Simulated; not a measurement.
# KCaF3 (model cell, started as cubic perovskite with Ca in the octahedra): following an unstable mode, part 3 of 3

Wanted: the energy along a soft mode of KCaF3 (model cell, started as cubic perovskite with Ca in the octahedra) and the structure at the end.

DFT LDA, scalar-relativistic, plane waves, PAW.

So far. Step 5 (Energy along the mode, all amplitudes (two of the runs …): The lowest of the steps tried is at 0.45 Å, 28.6 meV/atom below the parent; the bottom of the well need not coincide with a step. Step 7 (The new phase in its own primitive cell): The largest force component left is 0.056 meV/Å and the pressure is -0.003 GPa, within the tolerances set. The cell now holds 15.54 Å³/atom. The relaxed cell has a = 6.090, c = 14.515 Å (conventional setting).

The structure was built from a prototype and need not be the compound's stable phase.

## (8) Modes of the new phase, k-mesh 6×6×6

A relaxed structure may still be a saddle point, so its zone-centre modes are computed. The response to a homogeneous field gives the Born charges and the dielectric tensor.

input.yaml reads:

```yaml
crystal:
  lattice:
    - [3.0449341154, 1.7579935312, 4.8382273546]
    - [-3.0449341154, 1.7579935312, 4.8382273546]
    - [0.0, -3.5159870624, 4.8382273546]
  atoms:
    - { symbol: K, position: [0.75, 0.75, 0.75] }
    - { symbol: K, position: [0.25, 0.25, 0.25] }
    - { symbol: Ca, position: [0.5, 0.5, 0.5] }
    - { symbol: Ca, position: [0.0, 0.0, 0.0] }
    - { symbol: F, position: [0.8305480778, 0.25, 0.6694519222] }
    - { symbol: F, position: [0.1694519222, 0.75, 0.3305480778] }
    - { symbol: F, position: [0.6694519222, 0.8305480778, 0.25] }
    - { symbol: F, position: [0.3305480778, 0.1694519222, 0.75] }
    - { symbol: F, position: [0.25, 0.6694519222, 0.8305480778] }
    - { symbol: F, position: [0.75, 0.3305480778, 0.1694519222] }
kpoints:
  mp_grid: { grid: [6, 6, 6] }
hamiltonian:
  xc: lda
scf:
  occupations: { method: fixed }
output:
  eigenvalues: true
phonons:
  method: dfpt
  dielectric: true
  rigid_motions: translations
```

Command:

```console
$ dft run input.yaml --threads 4 --pin off --max-ram 14336MiB --backend cpu --events-out ev --progress --plain --runs-dir out
```

Numbers of over 12 decimals in the logs are rounded to 6 here.

What it wrote:

```text
[...]
Crystal: 10 atoms, lattice volume = 155.393 Å³
Basis set: ecut = 420 eV, 3023 PW (Γ), exchange–correlation on 80×80×80 points (8 copies of the dense FFT grid, shifted against one another)
Bands: 50, of which v1, the nominal top of the filled ones, is band 40 counted from 1 (39 counted from 0)
Symmetry: 12 space group operations
k-points: 112 of 216 (irreducible under 1 space group operation, time reversal used)
[...]
SCF iter   1: F=—  HF=-11318.686036 eV  |F-HF|=—  |Δ(HF+E_count)|=         —  Δρ=1.78e-2  dr2=3.59e-1  ethr=1.77e-3  ⟨swp⟩=6.0  Hψ=22797  notcnv=0  defer=743
[...]
SCF iter   8: F=-11318.584245 eV  HF=-11318.584245 eV  |F-HF|=2.73e-11  |Δ(HF+E_count)|=  1.42e-10  Δρ=1.87e-7  dr2=5.43e-11  ethr=1.00e-12  ⟨swp⟩=16.0  Hψ=39957  notcnv=0
SCF 1 converged in 8 iterations: F = -11318.584245 eV  dr2 = 5.43e-11
[...]
NSCF: frozen V_eff on 6 k-points
DFPT response loops at Γ: preconditioner auto → none (the input reference at scf.mixing.eps_inf says where Resta's filter doesn't serve); β = 0.50; Broyden in place of MSR1
SCF converged after 8 iterations
Free energy (F): -11318.584245 eV
[...]
Internal energy: -11318.584245 eV  (E = F + TS)
E sigma→0 (E₀):  -11318.584245 eV
Fermi energy:    1.690585 eV
[...]
--- Band table (eV; the first three rows and the last of 112) ---
  k-point 0: bands = [... 36 lower, 1.5901, 1.5937, 1.5937, 1.6906, 8.4425, 10.9286, 10.9373, 10.9373, ... 6 higher]
  k-point 1: bands = [... 36 lower, 1.5667, 1.5815, 1.6126, 1.6501, 8.7370, 10.9852, 11.0046, 11.0242, ... 6 higher]
  k-point 2: bands = [... 36 lower, 1.4997, 1.5660, 1.6085, 1.6173, 9.4945, 11.1294, 11.1338, 11.2495, ... 6 higher]
  k-point 111: bands = [... 36 lower, 1.4110, 1.4110, 1.4110, 1.4110, 10.7326, 10.7326, 11.2747, 11.2747, ... 6 higher]
--- Phonons (Γ-DFPT): 6 representative perturbations + reference, on 112 of 216 k-points (Σ response iterations 22) ---
  k mesh reduced under 1 symmetry operation, with k and −k counted as one. Each operation leaves every solved perturbation unchanged. A smaller set is not considered because the run solves the response to a homogeneous field
  ASR residual: 1.694e-4 → 0.000e0 eV/Å²; symmetrization residual: 1.572e-5 eV/Å²
  ASR residual per site (eV/Å²): 1.17e-4 1.17e-4 1.69e-4 1.69e-4 2.34e-5 2.34e-5 3.17e-5 3.17e-5 2.34e-5 2.34e-5
  Γ frequencies (cm⁻¹): -54.88 -54.88 -54.31 0.00 0.00 0.00 25.62 33.39 33.39 157.21 157.21 170.45 170.45 171.35 173.95 188.63 190.36 200.68 200.68 232.81 232.81 303.71 317.29 317.29 380.46 380.46 412.78 423.38 423.38 475.41
  ε∞ (high-frequency dielectric tensor):
        2.183464    -0.000000     0.000000
       -0.000000     2.183464     0.000000
        0.000000     0.000000     2.142841
  softest optical mode at Γ: -54.88 cm⁻¹; the repairs (sum rule, projections) moved no ω² at Γ by more than (2.83 cm⁻¹)²
  Born effective charges Z* (e; rows j = field, columns β = displacement):
    site 0:
         1.20403   -0.00000    0.00000
        -0.00000    1.20403    0.00000
         0.00000    0.00000    1.11367
    site 1:
         1.20403   -0.00000    0.00000
        -0.00000    1.20403    0.00000
         0.00000    0.00000    1.11367
    site 2:
         2.38517    0.05195   -0.00000
        -0.05195    2.38517    0.00000
         0.00000    0.00000    2.27537
    site 3:
         2.38517   -0.05195    0.00000
         0.05195    2.38517    0.00000
         0.00000    0.00000    2.27537
    site 4:
        -1.29760    0.17528   -0.28432
         0.17528   -1.09520    0.16415
        -0.29062    0.16779   -1.12968
    site 5:
        -1.29760    0.17528   -0.28432
         0.17528   -1.09520    0.16415
        -0.29062    0.16779   -1.12968
    site 6:
        -0.99400    0.00000   -0.00000
        -0.00000   -1.39880   -0.32830
         0.00000   -0.33558   -1.12968
    site 7:
        -0.99400    0.00000   -0.00000
        -0.00000   -1.39880   -0.32830
         0.00000   -0.33558   -1.12968
    site 8:
        -1.29760   -0.17528    0.28432
        -0.17528   -1.09520    0.16415
         0.29062    0.16779   -1.12968
    site 9:
        -1.29760   -0.17528    0.28432
        -0.17528   -1.09520    0.16415
         0.29062    0.16779   -1.12968
  Z* charge neutrality: 6.343e-6 e pre-enforcement
  k-mesh period / interband length: 35.9 Å / 0.88 Å = 40.60 at k = (0.0000, 0.0000, 0.0000), direct gap 6.752 eV — 14 or more, which is no proof of convergence
  optical modes at Γ without the LO–TO term, one row a degenerate level:
      ω (cm⁻¹)  modes    IR ((D/Å)²/amu)
        -54.88      2             0.0000
        -54.31      1             5.1950
         25.62      1             0.0000
         33.39      2             1.9920
        157.21      2             0.0000
        170.45      2             0.5769
        171.35      1             1.4572
[...]
optical modes at Γ + LO–TO along q̂ = [1.0000, 0.0000, 0.0000]:
      ω (cm⁻¹)  modes    IR ((D/Å)²/amu)
[...]
optical modes at Γ + LO–TO along q̂ = [0.0000, 1.0000, 0.0000]:
      ω (cm⁻¹)  modes    IR ((D/Å)²/amu)
[...]
optical modes at Γ + LO–TO along q̂ = [0.0000, 0.0000, 1.0000]:
      ω (cm⁻¹)  modes    IR ((D/Å)²/amu)
[...]
173.95      1             0.0000
        188.63      1             0.0000
        190.36      1             0.0000
        200.68      2            11.8111
        203.04      1             1.7830
        232.81      2             0.0000
        303.71      1             0.0000
        317.29      2             2.6263
        380.46      2             0.0000
        423.38      2            21.7619
        475.41      1             0.0000
        504.49      1            14.8056
```

Wall time 5 min (4 threads of Arm Neoverse V1, shared host); peak memory 3.3 GiB.

This step gave:

* sum-rule residual before enforcement: 1.69e-4 eV/Å²
* miss of the charge sum rule: 6.34e-6 e
* point group: -3m
* highest optical mode at the zone centre (no LO-TO term): 475.4 cm⁻¹
* lowest optical zone-centre mode: -54.88 cm⁻¹
* mean high-frequency dielectric constant: 2.170
* largest Born charge (third of the trace): 2.349 e
* top of the zone-centre spectrum with the field: 519.1 cm⁻¹

Without the LO-TO term. Patterns of degenerate modes are one choice out of their space. Modes at Γ, with each element's share of the kinetic energy (negative means imaginary):

| mode | frequency (cm⁻¹) | symmetry | K % | Ca % | F % |
| --- | --- | --- | --- | --- | --- |
| 1 | -54.9 | Eg | 12 | 0 | 88 |
| 2 | -54.9 | Eg | 12 | 0 | 88 |
| 3 | -54.3 | A2u | 56 | 0 | 44 |
| 4 | 0.0 | acoustic | 29 | 29 | 42 |
| 5 | 0.0 | acoustic | 29 | 29 | 42 |
| 6 | 0.0 | acoustic | 29 | 29 | 42 |
| 7 | 25.6 | A2g | 86 | 0 | 14 |
| 8 | 33.4 | Eu | 13 | 1 | 87 |
| 9 | 33.4 | Eu | 13 | 1 | 87 |
| 10 | 157.2 | Eg | 87 | 0 | 13 |
| 11 | 157.2 | Eg | 87 | 0 | 13 |
| 12 | 170.4 | Eu | 53 | 25 | 23 |
| 13 | 170.4 | Eu | 53 | 25 | 22 |
| 14 | 171.3 | A2u | 15 | 42 | 43 |
| 15 | 173.9 | A1g | 0 | 0 | 100 |
| 16 | 188.6 | A2g | 14 | 0 | 86 |
| 17 | 190.4 | A1u | 0 | 8 | 92 |
| 18 | 200.7 | Eu | 6 | 24 | 70 |
| 19 | 200.7 | Eu | 6 | 24 | 70 |
| 20 | 232.8 | Eg | 1 | 0 | 99 |
| 21 | 232.8 | Eg | 1 | 0 | 99 |
| 22 | 303.7 | A1u | 0 | 92 | 8 |
| 23 | 317.3 | Eu | 0 | 93 | 7 |
| 24 | 317.3 | Eu | 0 | 93 | 7 |
| 25 | 380.5 | Eg | 0 | 0 | 100 |
| 26 | 380.5 | Eg | 0 | 0 | 100 |
| 27 | 412.8 | A2u | 0 | 29 | 71 |
| 28 | 423.4 | Eu | 0 | 28 | 72 |
| 29 | 423.4 | Eu | 0 | 28 | 72 |
| 30 | 475.4 | A2g | 0 | 0 | 100 |

Displacements in mode 2 (-54.9 cm⁻¹), the largest set to 1:
```
K1  -0.45  0.02  0.00
K2   0.45 -0.02  0.00
Ca3  0.00  0.00  0.00
Ca4  0.00  0.00  0.00
F5   0.72 -0.15 -1.00
F6  -0.72  0.15  1.00
F7   0.49 -0.04  0.05
F8  -0.49  0.04 -0.05
F9   0.70  0.10  0.95
F10 -0.70 -0.10 -0.95
```

Displacements in mode 23 (317.3 cm⁻¹), the largest set to 1:
```
K1   0.00  0.00  0.00
K2   0.00  0.00  0.00
Ca3 -0.81 -0.60  0.00
Ca4  1.00  0.11  0.00
F5   0.08  0.19  0.02
F6   0.08  0.19  0.02
F7  -0.12  0.03 -0.02
F8  -0.12  0.03 -0.02
F9  -0.16  0.29  0.00
F10 -0.16  0.29  0.00
```

Optical modes at the zone centre, without and with the macroscopic field of the longitudinal modes; each column is sorted by frequency, so a row need not hold one and the same mode. Modes with and without the field, by row:

| rank among optical modes | no field (cm⁻¹) | q along (1, 0, 0) (cm⁻¹) | q along (0, 0, 1) (cm⁻¹) |
| --- | --- | --- | --- |
| 1 | -54.9 | -54.9 | -54.9 |
| 2 | -54.9 | -54.9 | -54.9 |
| 3 | -54.3 | -54.3 | 25.6 |
| 4 | 25.6 | 25.6 | 33.4 |
| 5 | 33.4 | 33.4 | 33.4 |
| 6 | 33.4 | 59.7 | 115.9 |
| 7 | 157.2 | 157.2 | 157.2 |
| 8 | 157.2 | 157.2 | 157.2 |
| 9 | 170.4 | 170.4 | 170.4 |
| 10 | 170.4 | 171.3 | 170.4 |
| 11 | 171.3 | 171.6 | 173.9 |
| 12 | 173.9 | 173.9 | 188.6 |
| 13 | 188.6 | 188.6 | 190.4 |
| 14 | 190.4 | 190.4 | 200.7 |
| 15 | 200.7 | 200.7 | 200.7 |
| 16 | 200.7 | 232.8 | 203 |
| 17 | 232.8 | 232.8 | 232.8 |
| 18 | 232.8 | 250.6 | 232.8 |
| 19 | 303.7 | 303.7 | 303.7 |
| 20 | 317.3 | 317.3 | 317.3 |
| 21 | 317.3 | 327.1 | 317.3 |
| 22 | 380.5 | 380.5 | 380.5 |
| 23 | 380.5 | 380.5 | 380.5 |
| 24 | 412.8 | 412.8 | 423.4 |
| 25 | 423.4 | 423.4 | 423.4 |
| 26 | 423.4 | 475.4 | 475.4 |
| 27 | 475.4 | 519.1 | 504.5 |

Born charge (rows field, columns displacement) (e), principal values of the symmetric part by kind of site:

| atom | atoms with these values | low | middle | high | mean |
| --- | --- | --- | --- | --- | --- |
| K1 | 2 | 1.11 | 1.20 | 1.20 | 1.17 |
| Ca3 | 2 | 2.28 | 2.39 | 2.39 | 2.35 |
| F5 | 6 | -1.62 | -0.99 | -0.91 | -1.17 |

In full for K1:

```
1.20 0.00 0.00
0.00 1.20 0.00
0.00 0.00 1.11
```

High-frequency dielectric tensor:

```
2.18 0.00 0.00
0.00 2.18 0.00
0.00 0.00 2.14
```

Transverse modes; imaginary modes are left out. Infrared lines, with heights relative to the strongest:

| position (cm⁻¹) | relative intensity |
| --- | --- |
| 26 | 0.0 |
| 33 | 9.2 |
| 157 | 0.0 |
| 170 | 2.7 |
| 171 | 6.7 |
| 174 | 0.0 |
| 189 | 0.0 |
| 190 | 0.0 |
| 201 | 54 |
| 233 | 0.0 |
| 304 | 0.0 |
| 317 | 12 |
| 380 | 0.0 |
| 413 | 50 |
| 423 | 100 |
| 475 | 0.0 |

Before it was imposed, the acoustic sum rule was missed by 1.7e-4 eV/Å² and the charge sum rule by 6.3e-6 e. Small misses are needed for a sound result but don't prove that mesh and cutoff are converged. The lowest optical mode is imaginary, 54.9i cm⁻¹, so the energy falls along it.

## (9) Outcome

```json
{
 "unstable mode of the parent": "q = (-0.5, -0.5, -0.5), 113i cm⁻¹",
 "depth at the lowest point sampled": "28.6 meV/atom",
 "largest atomic shift at that point": "0.45 Å",
 "space group reached (within 0.01 Å)": "R-3c",
 "energy gained over the parent (first relaxation, on the mesh of the frozen mode)": "33.0 meV/atom",
 "volume per atom, phase reached": "15.5 Å³",
 "gap on the k-mesh, phase reached": "6.75 eV",
 "lowest optical zone-centre mode, phase reached": "-54.9 cm⁻¹",
 "highest optical mode at the zone centre (no LO-TO term), phase reached": "475 cm⁻¹"
}
```

In words: Along this mode the structure falls into R-3c, 33.0 meV/atom below the parent. At the parent's cell the well is 28.64 meV/atom deep on the steps tried, with its lowest point at a shift of 0.45 Å. Relaxing atoms and cell changes the gain by +4.34 meV/atom against the lowest step (energies at zero smearing). The new phase still has an imaginary mode at the zone centre of its cell, so it is a saddle point on the way to a lower structure. Of the 5 patterns followed to their end from this parent, this one ends 4.02 meV/atom above the lowest, Imma. Another end point lies within 1 meV/atom; how such a difference moves with mesh and cutoff was not tested. Each path keeps the symmetry of its pattern, so a lower phase may lie along a pattern not tried. The starting cell was built on a prototype and not taken from a measurement, so the phase need not exist.

[Logs are printed without paths, hosts, clocks, repeated set-up lines and the standing remarks that a program may print on its own settings, such as how far it seeks lower states.]

[Hosts, paths, dates, database ids (printed as entryN), source tags and the programs' standing remarks are cut or masked in the printed files.]
